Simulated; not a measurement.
# A GaAs/AlAs heterostructure: alignment and tunnelling, part 4 of 4

Is the second crystal in GaAs/AlAs a barrier for electrons, for holes, or both? The lead is GaAs zinc blende(111) and the layer set into it AlAs zinc blende(111), on a common net of side 4.066 Å (+0.0 % and +0.4 % against typed lattice constants near PBE's). Layer spacings come from each crystal relaxed along the normal on that net, and the joins take bond lengths estimated from both crystals. The first steps treat the bulk crystals alone. A measured valence offset exists (0.57 eV, GaAs higher) and is compared at the end.

PBE DFT, plane waves, PAW files (the session's first sound run).

So far. Step 9 (T(E) of the stack, stack GaAs 12 / AlAs 8, barrier …): At the listed wavevectors the lead's channels close after -0.21 eV and open again at -0.01 eV (grid energies). At +0.19 eV, 0.2 eV over the upper of these grid energies, the mean transmission is 0.28, and at -0.41 eV it is 0.43. In the worse lead the potential repeats within 1.4 meV, which the program lets pass. Step 11 (Band offsets): The valence offset is -0.44 eV.

**13. Relaxing the interfaces**

This step: PBE DFT, plane waves, PAW files.

The stack is relaxed at a fixed cell, since the spacings at the joins were only estimated. The total length stays as laid. The atoms in the middle of the lead are held.

Input file input.yaml:

```yaml
crystal:
  lattice:
    - [4.066, 0.0, 0.0]
    - [-2.033, 3.5212592918, 0.0]
    - [2.033, -1.1737530973, 33.0662723262]
  atoms:
    - { symbol: As, position: [0.0, 0.0, 0.0] }
    - { symbol: Ga, position: [0.3250270355, 0.6749729645, 0.0249188936] }
    - { symbol: As, position: [0.2999538772, 0.7000461228, 0.1001383684] }
    - { symbol: Ga, position: [0.6249809127, 0.3750190873, 0.125057262] }
    - { symbol: As, position: [0.5999077544, 0.4000922456, 0.2002767368] }
    - { symbol: Ga, position: [-0.0750652101, 0.0750652101, 0.2251956304] }
    - { symbol: As, position: [-0.1001383684, 0.1001383684, 0.3004151051] }
    - { symbol: Ga, position: [0.2248886671, 0.7751113329, 0.3253339988] }
    - { symbol: As, position: [0.1998155088, 0.8001844912, 0.4005534735] }
    - { symbol: Ga, position: [0.5248425443, 0.4751574557, 0.4254723672] }
    - { symbol: As, position: [0.499769386, 0.500230614, 0.5006918419] }
    - { symbol: Ga, position: [-0.1752035785, 0.1752035785, 0.5256107356] }
    - { symbol: As, position: [-0.2002945147, 0.2002945147, 0.6008835441] }
    - { symbol: Al, position: [0.1247825759, 0.8752174241, 0.6256522722] }
    - { symbol: As, position: [0.0997746695, 0.9002253305, 0.7006759915] }
    - { symbol: Al, position: [0.4248517601, 0.5751482399, 0.7254447196] }
    - { symbol: As, position: [0.3998438537, 0.6001561463, 0.8004684389] }
    - { symbol: Al, position: [-0.2750790557, 0.2750790557, 0.825237167] }
    - { symbol: As, position: [-0.3000869621, 0.3000869621, 0.9002608863] }
    - { symbol: Al, position: [0.0249901285, 0.9750098715, 0.9250296145] }
kpoints:
  mp_grid: { grid: [8, 8, 1] }
scf:
  occupations: { method: fixed }
  max_iter: 120
hamiltonian:
  xc: pbe
output:
  eigenvalues: false
  forces: true
relax:
  f_tol: 0.03
  max_steps: 40
  constraints: [{ sites: [2, 3, 4, 5, 6, 7, 8, 9] }]
```

The run is started by

```sh
$ dft run input.yaml --threads 4 --pin off --max-ram 16384MiB --backend cpu --events-out ev --progress --plain --runs-dir out
```

Numbers of over 12 decimals in the logs are rounded to 6 here.

What it wrote:

```text
[...]
settings of this run that can trade accuracy for cost: output.eigenvalues: false. Do not mix this run's numbers with those of runs without the same settings; the input reference describes each key
[...]
Crystal: 20 atoms, lattice volume = 473.424 Å³
Basis set: ecut = 420 eV, 9219 PW (Γ), exchange–correlation on 60×60×450 points (8 copies of the dense FFT grid, shifted against one another)
Bands: 144, of which v1, the nominal top of the filled ones, is band 120 counted from 1 (119 counted from 0)
Symmetry: 2 space group operations
k-points: 21 of 64 (time reversal used)
[...]
SCF iter   1: F=—  HF=-73417.608358 eV  |F-HF|=—  |Δ(HF+E_count)|=         —  Δρ=1.82e-3  dr2=4.60e-2  ethr=1.77e-3  ⟨swp⟩=5.0  Hψ=9039  notcnv=0  defer=417
[...]
SCF iter   6: F=-73417.593724 eV  HF=-73417.593714 eV  |F-HF|=1.03e-5  |Δ(HF+E_count)|=   2.67e-5  Δρ=3.69e-5  dr2=1.12e-5  ethr=9.37e-9  ⟨swp⟩=2.0  Hψ=9784  notcnv=0
SCF 1 converged in 6 iterations: F = -73417.593724 eV  dr2 = 1.12e-5
[...]
relax step   1: F+E_penalty+E_count = -73417.59372390 eV  Δ(F+E_penalty+E_count) = +0.000e0 eV  max|allowed force component| = 5.513e-2 eV/Å  Δτ_max = 0.0000 Å  (6 SCF iters, dr2 threshold 2.25e-5 eV, accepted)
[...]
SCF iter   6: F=-73417.594071 eV  HF=-73417.594071 eV  |F-HF|=4.00e-8  |Δ(HF+E_count)|=   1.01e-7  Δρ=3.36e-6  dr2=9.18e-8  ethr=4.17e-11  ⟨swp⟩=3.0  Hψ=10430  notcnv=0
SCF 2 converged in 6 iterations: F = -73417.594071 eV  dr2 = 9.18e-8
relax step   2: F+E_penalty+E_count = -73417.59407062 eV  Δ(F+E_penalty+E_count) = -3.467e-4 eV  max|allowed force component| = 1.300e-2 eV/Å  Δτ_max = 0.0071 Å  (6 SCF iters, accepted)
SCF converged after 6 iterations
Free energy (F): -73417.594071 eV
[...]
Internal energy: -73417.594071 eV  (E = F + TS)
E sigma→0 (E₀):  -73417.594071 eV
Fermi energy:    7.009612 eV
[...]
--- Forces (eV/Å), atoms counted from 1 ---
  atom   1  As     0.00000058    -0.00000034     0.01300206
  atom   2  Ga    -0.00000017     0.00000010    -0.01051589
  atom   3  As     0.00001984    -0.00001146    -0.00989891
  atom   4  Ga    -0.00001812     0.00001046     0.00772836
  atom   5  As    -0.00001511     0.00000873    -0.01437450
  atom   6  Ga     0.00000555    -0.00000321     0.01225849
  atom   7  As     0.00005221    -0.00003014    -0.01210682
  atom   8  Ga    -0.00003473     0.00002005     0.01229836
  atom   9  As     0.00001399    -0.00000808    -0.01180077
  atom  10  Ga    -0.00001555     0.00000898     0.01437855
  atom  11  As     0.00000199    -0.00000115     0.00708506
  atom  12  Ga    -0.00000410     0.00000237    -0.01110060
  atom  13  As     0.00000404    -0.00000233    -0.01146343
  atom  14  Al    -0.00000385     0.00000222     0.00920633
  atom  15  As     0.00000182    -0.00000105     0.00290708
  atom  16  Al    -0.00000550     0.00000318     0.00012164
  atom  17  As     0.00000455    -0.00000263    -0.00199216
  atom  18  Al    -0.00000360     0.00000208    -0.00039943
  atom  19  As    -0.00000413     0.00000239    -0.00372383
  atom  20  Al     0.00000025    -0.00000014     0.00845049
  max |Σ_I F_I| component: 6.01e-5 eV/Å
--- Relaxed structure (2 steps of the walk, 2 accepted, 0 SCFs on fresh bases) ---
  F+E_penalty+E_count = -73417.59407062 eV   max|allowed force component| = 1.300e-2 eV/Å
  atoms:
    - { symbol: As, position: [7.182193822969969e-5, -7.18219382296997e-5, -0.000212682] }
    - { symbol: Ga, position: [0.324998, 0.675002, 0.025008] }
    - { symbol: As, position: [0.299954, 0.700046, 0.100138] }
    - { symbol: Ga, position: [0.624981, 0.375019, 0.125057] }
    - { symbol: As, position: [0.5999077544, 0.4000922456, 0.200277] }
    - { symbol: Ga, position: [-0.075065, 0.075065, 0.2251956304] }
    - { symbol: As, position: [-0.100138, 0.100138, 0.3004151051] }
    - { symbol: Ga, position: [0.224889, 0.775111, 0.3253339988] }
    - { symbol: As, position: [0.199816, 0.800184, 0.400553] }
    - { symbol: Ga, position: [0.524843, 0.475157, 0.425472] }
    - { symbol: As, position: [0.499778, 0.500222, 0.500667] }
    - { symbol: Ga, position: [-0.175254, 0.175254, 0.525762] }
    - { symbol: As, position: [-0.200359, 0.200359, 0.601080] }
    - { symbol: Al, position: [0.124816, 0.875184, 0.625554] }
    - { symbol: As, position: [0.099787, 0.900213, 0.700630] }
    - { symbol: Al, position: [0.424866, 0.575134, 0.725392] }
    - { symbol: As, position: [0.399860, 0.600140, 0.800411] }
    - { symbol: Al, position: [-0.275053, 0.275053, 0.825149] }
    - { symbol: As, position: [-0.300062, 0.300062, 0.900175] }
    - { symbol: Al, position: [0.025059, 0.974941, 0.924815] }
[...]
```

It took 52 s on 4 threads of Arm Neoverse V2, shared host; peak memory 2.1 GiB; 3.4 min of CPU time.

Relaxation path:

| step | energy less that of the first step (eV) | largest force component (eV/Å) |
| --- | --- | --- |
| 1 | 0.0000 | 0.0551 |
| 2 | -0.0003 | 0.0130 |

Numbers from this step:

```
free energy  : -73417.5941 eV
Fermi energy : 7.010 eV
```

The largest force component on a free atom ends at 0.013 eV/Å.

**14. T(E) with relaxed joins, stack GaAs 12 / AlAs 8, barrier thickness 13.2 Å**

This step: PBE DFT, plane waves, PAW files; ballistic transmission by layer matching, the first crystal as both leads.

T(E) again on the relaxed positions.

Input file input.yaml:

```yaml
crystal:
  lattice:
    - [4.066, 0.0, 0.0]
    - [-2.033, 3.5212592918, 0.0]
    - [2.033, -1.1737530973, 33.0662723262]
  atoms:
    - { symbol: As, position: [7.18219e-05, -7.18219e-05, -0.000212682] }
    - { symbol: Ga, position: [0.3249976862, 0.6750023138, 0.0250081335] }
    - { symbol: As, position: [0.2999538772, 0.7000461228, 0.1001383684] }
    - { symbol: Ga, position: [0.6249809127, 0.3750190873, 0.125057262] }
    - { symbol: As, position: [0.5999077544, 0.4000922456, 0.2002767368] }
    - { symbol: Ga, position: [-0.0750652101, 0.0750652101, 0.2251956304] }
    - { symbol: As, position: [-0.1001383684, 0.1001383684, 0.3004151051] }
    - { symbol: Ga, position: [0.2248886671, 0.7751113329, 0.3253339988] }
    - { symbol: As, position: [0.1998155088, 0.8001844912, 0.4005534735] }
    - { symbol: Ga, position: [0.5248425443, 0.4751574557, 0.4254723672] }
    - { symbol: As, position: [0.4997776009, 0.5002223991, 0.5006670572] }
    - { symbol: Ga, position: [-0.1752539519, 0.1752539519, 0.5257615833] }
    - { symbol: As, position: [-0.2003585864, 0.2003585864, 0.6010804547] }
    - { symbol: Al, position: [0.124816004, 0.875183996, 0.6255542711] }
    - { symbol: As, position: [0.0997871954, 0.9002128046, 0.7006299011] }
    - { symbol: Al, position: [0.4248663583, 0.5751336417, 0.725392428] }
    - { symbol: As, position: [0.3998603136, 0.6001396864, 0.8004111395] }
    - { symbol: Al, position: [-0.2750526411, 0.2750526411, 0.82514898] }
    - { symbol: As, position: [-0.300061584, 0.300061584, 0.9001753371] }
    - { symbol: Al, position: [0.0250589, 0.9749411, 0.9248148294] }
kpoints:
  mp_grid: { grid: [8, 8, 1] }
scf:
  occupations: { method: fermi_dirac, width: 0.02585 }
  max_iter: 120
hamiltonian:
  xc: pbe
output:
  eigenvalues: true
  transmission:
    leads: [[5, 7]]
    kpoints: [[0.0, 0.0]]
    e_range: [-1.57, 2.03]
    de: 0.04
  write_potential: true
  write_density: true
  volumetric_format: npy
checkpoint:
  write: relaxed.run
  compress: false
  write_wavefunctions: false
```

What it wrote:

```text
Warning: the atoms were moved onto the symmetric positions of the space group found under crystal.symmetry.tolerance 1.0e-5 (fractional; no operation is sought that the atoms, as they stand in a round, miss by more than twice it, and no atom is moved by as much as it), and the run uses the moved positions. Before a round's move an operation carried an atom to 2.99e-5 Å from where it should land, the largest such dist [...]
[...]
Crystal: 20 atoms, lattice volume = 473.424 Å³
Basis set: ecut = 420 eV, 9219 PW (Γ)
Bands: 144, of which v1, the nominal top of the filled ones, is band 120 counted from 1 (119 counted from 0)
Symmetry: 2 space group operations
k-points: 21 of 64 (time reversal used)
[...]
SCF iter   1: F=—  HF=-73417.608953 eV  |F-HF|=—  |Δ(HF+E_count)|=         —  Δρ=1.83e-3  dr2=4.56e-2  ethr=1.77e-3  ⟨swp⟩=6.0  Hψ=11070  notcnv=0  defer=46
[...]
SCF iter   9: F=-73417.594192 eV  HF=-73417.594192 eV  |F-HF|=4.64e-8  |Δ(HF+E_count)|=   5.68e-7  Δρ=3.00e-6  dr2=9.63e-8  ethr=4.17e-11  ⟨swp⟩=8.2  Hψ=12792  notcnv=0
SCF 1 converged in 9 iterations: F = -73417.594192 eV  dr2 = 9.63e-8
[...]
transmission: 5 of 42 steps passed
transmission: 13 of 42 steps passed
[...]
transmission: 42 of 42 steps passed
SCF converged after 9 iterations
Free energy (F): -73417.594192 eV
[...]
Internal energy: -73417.594191 eV  (E = F + TS)
E sigma→0 (E₀):  -73417.594191 eV
Entropy (-TS):   -0.000001 eV (-0.000 meV/atom)
Fermi energy:    7.287030 eV
[...]
--- Band table (eV; the first three rows and the last of 21) ---
  k-point 0: bands = [... 116 lower, 6.8504, 6.9281, 7.0096, 7.0096, 7.5458, 7.9578, 8.0684, 8.1863, ... 20 higher]
  k-point 1: bands = [... 116 lower, 6.5068, 6.6688, 6.7657, 6.8365, 8.6299, 8.9476, 9.0000, 9.0988, ... 20 higher]
  k-point 2: bands = [... 116 lower, 6.1340, 6.2881, 6.2949, 6.4318, 8.5763, 9.0313, 9.1288, 9.1715, ... 20 higher]
  k-point 20: bands = [... 116 lower, 5.7159, 5.7760, 5.9594, 5.9595, 8.1431, 8.3005, 8.6399, 8.7172, ... 20 higher]
--- Transmission ---
  basis      : 121 plane waves across, 42 finite elements along
  points     : 1, as listed
[...]
channels       : 1.000000e0 a spin
[...]
junction   : crystal 0 to crystal 0, 9.10 to 38.86 Å
    transmission   : 1.606258e-1 a spin
[...]
```

Run time: 52 s. Hardware: 4 threads; peak memory 2.1 GiB.

This step gave:

* free energy: -73417.5942 eV
* Fermi energy: 7.287 eV
* potential step in the lower lead: 2.4 meV

One spin. Transmission, mean over the listed wavevectors against energy, zero at the Fermi level:

| energy (eV) | transmission, mean over the listed wavevectors |
| --- | --- |
| -1.410 | 0.824 |
| -1.210 | 1.95 |
| -1.130 | 2.66 |
| -1.010 | 1.89 |
| -0.850 | 2.49 |
| -0.810 | 2.36 |
| -0.610 | 0.544 |
| -0.410 | 0.427 |
| -0.210 | 0.267 |
| -0.010 | 0.161 |
| 0.190 | 0.269 |
| 0.390 | 0.284 |
| 0.590 | 0.305 |
| 0.630 | 0.318 |
| 0.790 | 0.281 |
| 0.990 | 0.185 |
| 1.190 | 0.0238 |
| 1.390 | 0 |
| 1.590 | 0 |
| 1.790 | 0 |
| 1.990 | 0 |

At the listed wavevectors the lead's channels close after -0.21 eV and open again at -0.01 eV (grid energies). At +0.19 eV, 0.2 eV over the upper of these grid energies, the mean transmission is 0.27, and at -0.41 eV it is 0.43. In the worse lead the potential repeats within 2.4 meV, which the program lets pass.

**15. Band offsets on the relaxed joins**

This step: Band offsets by the line-up of averaged potentials, PBE DFT, plane waves, PAW files.

The spacings at the joins set the interface dipole, so the alignment is repeated on the relaxed stack.

Input file align.yaml:

```yaml
offset:
  left: { bulk: { run: GaAs.run }, window: [5.795, 12.418], period: 3.3112 }
  right: { bulk: { run: AlAs.run }, window: [23.443, 27.842], period: 3.2998 }
  interface: { run: relaxed.run, axis: 3 }
```

The run is started by

```sh
$ dft align-bands align.yaml -- --threads 4 --pin off
```

What it wrote:

```text
valence offset -0.438 eV, conduction offset +0.898 eV (right less left)
[...]
line-up +0.1138 eV
```

The job ended after 0.07 s (4 threads).

This step gave:

```
valence-band offset                            : -0.4377 eV
conduction-band offset                         : 0.8979 eV
line-up of the mean potentials                 : 0.1138 eV
climb of the potential across the left window  : 4.42e-5 eV
climb of the potential across the right window : -0.008992 eV
```

The valence offset is -0.44 eV. Inside the windows the averaged potential varies by 0.009 eV at most, within the program's limit of 0.03 eV. By hand: the valence edge lies +1.602 eV from the mean potential in the first crystal and +1.051 eV in the second, and the means differ by +0.114 eV across the join, so the offset is (+1.051) − (+1.602) + (+0.114) = -0.438 eV.

**16. A repeat with changed settings**

This step: PBE DFT, plane waves, PAW files; ballistic transmission by layer matching, the first crystal as both leads; changed: output.transmission.de = 1.0, output.transmission.e_range = [-2, 2].

System of this step: GaAs (12) / AlAs (2). The cell holds 14 atoms: 7 As, 6 Ga and 1 Al. Its edges and angles: a = 4.066 Å, b = 4.066 Å, c = 23.286 Å, α = 95.0°, β = 85.0°, γ = 120.0°. Regions: 0: GaAs, 12 atoms (6 As and 6 Ga); 1: AlAs, 2 atoms (1 As and 1 Al). The structure's axis is c.

This run repeats an earlier one, its twin (the barrier run, GaAs 12 / AlAs 2), with two settings changed (output.transmission.e_range, output.transmission.de; files written aside). The setting was drawn as a possible misstep, on purpose. Where the input is shown as a difference, that is against the step before, not the twin.

Input file input.yaml:

```yaml
crystal:
  lattice:
    - [4.066, 0.0, 0.0]
    - [-2.033, 3.5212592918, 0.0]
    - [2.033, -1.1737530973, 23.1669795981]
  atoms:
    - { symbol: As, position: [0.0, 0.0, 0.0] }
    - { symbol: Ga, position: [0.3214777392, 0.6785222608, 0.0355667825] }
    - { symbol: As, position: [0.2856907746, 0.7143092254, 0.1429276762] }
    - { symbol: Ga, position: [0.6071685138, 0.3928314862, 0.1784944587] }
    - { symbol: As, position: [0.5713815492, 0.4286184508, 0.2858553525] }
    - { symbol: Ga, position: [-0.1071407116, 0.1071407116, 0.3214221349] }
    - { symbol: As, position: [-0.1429276762, 0.1429276762, 0.4287830287] }
    - { symbol: Ga, position: [0.178550063, 0.821449937, 0.4643498111] }
    - { symbol: As, position: [0.1427630984, 0.8572369016, 0.5717107049] }
    - { symbol: Ga, position: [0.4642408375, 0.5357591625, 0.6072774874] }
    - { symbol: As, position: [0.4284538729, 0.5715461271, 0.7146383812] }
    - { symbol: Ga, position: [-0.2500683879, 0.2500683879, 0.7502051636] }
    - { symbol: As, position: [-0.2858807269, 0.2858807269, 0.8576421808] }
    - { symbol: Al, position: [0.0356684561, 0.9643315439, 0.8929946317] }
kpoints:
  mp_grid: { grid: [8, 8, 1] }
scf:
  occupations: { method: fermi_dirac, width: 0.02585 }
  max_iter: 120
hamiltonian:
  xc: pbe
output:
  eigenvalues: true
  transmission: { leads: [[5, 7]], kpoints: [[0.0, 0.0]], e_range: [-2, 2], de: 1.0 }
  write_potential: true
  write_density: true
  volumetric_format: npy
```

The run is started by

```sh
$ dft run input.yaml --threads 4 --pin off --max-ram 16384MiB --backend cpu --events-out ev --progress --plain --runs-dir out
```

What it wrote:

```text
[...]
Crystal: 14 atoms, lattice volume = 331.692 Å³
Basis set: ecut = 420 eV, 6479 PW (Γ)
Bands: 112, of which v1, the nominal top of the filled ones, is band 93 counted from 1 (92 counted from 0)
Symmetry: 2 space group operations
k-points: 21 of 64 (time reversal used)
[...]
SCF iter   1: F=—  HF=-57233.756762 eV  |F-HF|=—  |Δ(HF+E_count)|=         —  Δρ=1.83e-3  dr2=2.31e-2  ethr=1.77e-3  ⟨swp⟩=6.0  Hψ=8483  notcnv=0  defer=11
[...]
SCF iter   9: F=-57233.746411 eV  HF=-57233.746412 eV  |F-HF|=3.49e-8  |Δ(HF+E_count)|=   9.17e-8  Δρ=1.58e-6  dr2=4.60e-8  ethr=5.38e-11  ⟨swp⟩=8.0  Hψ=8072  notcnv=0
SCF 1 converged in 9 iterations: F = -57233.746411 eV  dr2 = 4.60e-8
[...]
transmission: 5 of 30 steps passed
transmission: 13 of 30 steps passed
[...]
transmission: 30 of 30 steps passed
SCF converged after 9 iterations
Free energy (F): -57233.746411 eV
[...]
Internal energy: -57233.746360 eV  (E = F + TS)
E sigma→0 (E₀):  -57233.746386 eV
Entropy (-TS):   -0.000051 eV (-0.004 meV/atom)
Fermi energy:    7.494240 eV
[...]
--- Band table (eV; the first three rows and the last of 21) ---
  k-point 0: bands = [... 89 lower, 7.0886, 7.3252, 7.3252, 7.3290, 7.6334, 8.2599, 8.3451, 8.5475, ... 15 higher]
  k-point 1: bands = [... 89 lower, 6.6608, 7.0077, 7.1188, 7.1370, 8.8662, 9.2961, 9.3091, 9.4168, ... 15 higher]
  k-point 2: bands = [... 89 lower, 6.3481, 6.4920, 6.5880, 6.7559, 9.0574, 9.2560, 9.4671, 9.5246, ... 15 higher]
  k-point 20: bands = [... 89 lower, 5.8307, 5.8930, 6.1616, 6.1994, 8.7281, 8.8047, 8.8471, 9.0879, ... 15 higher]
--- Transmission ---
  basis      : 121 plane waves across, 30 finite elements along
  points     : 1, as listed
[...]
channels       : 0.000000e0 a spin
[...]
slowest decay  : 0.0083 /Å at (0.0000, 0.0000)
  junction   : crystal 0 to crystal 0, 12.41 to 32.27 Å
    transmission   : 0.000000e0 a spin
[...]
```

Elapsed: 22 s, on 4 threads; peak memory 1.3 GiB.

Residual by cycle:

cycle, log10 residual and a bar from the least value:
```
        1       -1.6 ##############################
        2       -2.2 ###########################
        3       -2.8 ########################
        4       -3.7 ###################
        5       -3.9 ##################
        6       -4.9 #############
        7       -6.1 ######
        8       -6.9 ##
        9       -7.3
```

The run finished. A setting was moved off its sound value on purpose, so it serves as a test and not as the result.

The fault put into the input: an energy step too wide for a conductance (output.transmission.de = 1.0 and output.transmission.e_range = [-2, 2]).

**17. What came out**

```json
{"valence-band offset (barrier less lead)": "-0.443 eV", "conduction-band offset (barrier less lead)": "0.892 eV", "valence-band offset, relaxed joins": "-0.438 eV", "conduction-band offset, relaxed joins": "0.898 eV"}
```

What this shows: On joins as laid the valence offset is -0.44 eV and the conduction offset +0.89 eV. The second crystal's gap straddles the lead's (type I), so it is a barrier for electrons and for holes. The offsets join the lowest edges, whatever their valley, so carriers of one wavevector can meet a higher barrier. On relaxed joins the offsets are -0.44 and +0.90 eV, of the same type. Experiment puts the valence edge of GaAs 0.57 ± 0.01 eV above that of AlAs (ballistic carrier spectroscopy, as the slope over an AlGaAs series; Bandgap and Band Offsets Determination of Semiconductor Heterostructures using Three-terminal Ballistic Carrier Spectroscopy, 2009). This run gives +0.44 eV, 0.13 eV under it. Strain and layer thickness needn't match the sample's. A semilocal functional narrows gaps, and that error enters the offsets. The transmission is the mean over the listed wavevectors alone, without spin-orbit coupling.

[Logs are printed without paths, hosts, clocks, repeated set-up lines and the standing remarks that a program may print on its own settings, such as how far it seeks lower states.]

[Hosts, paths, dates, database ids (printed as entryN), source tags and the programs' standing remarks are cut or masked in the printed files.]
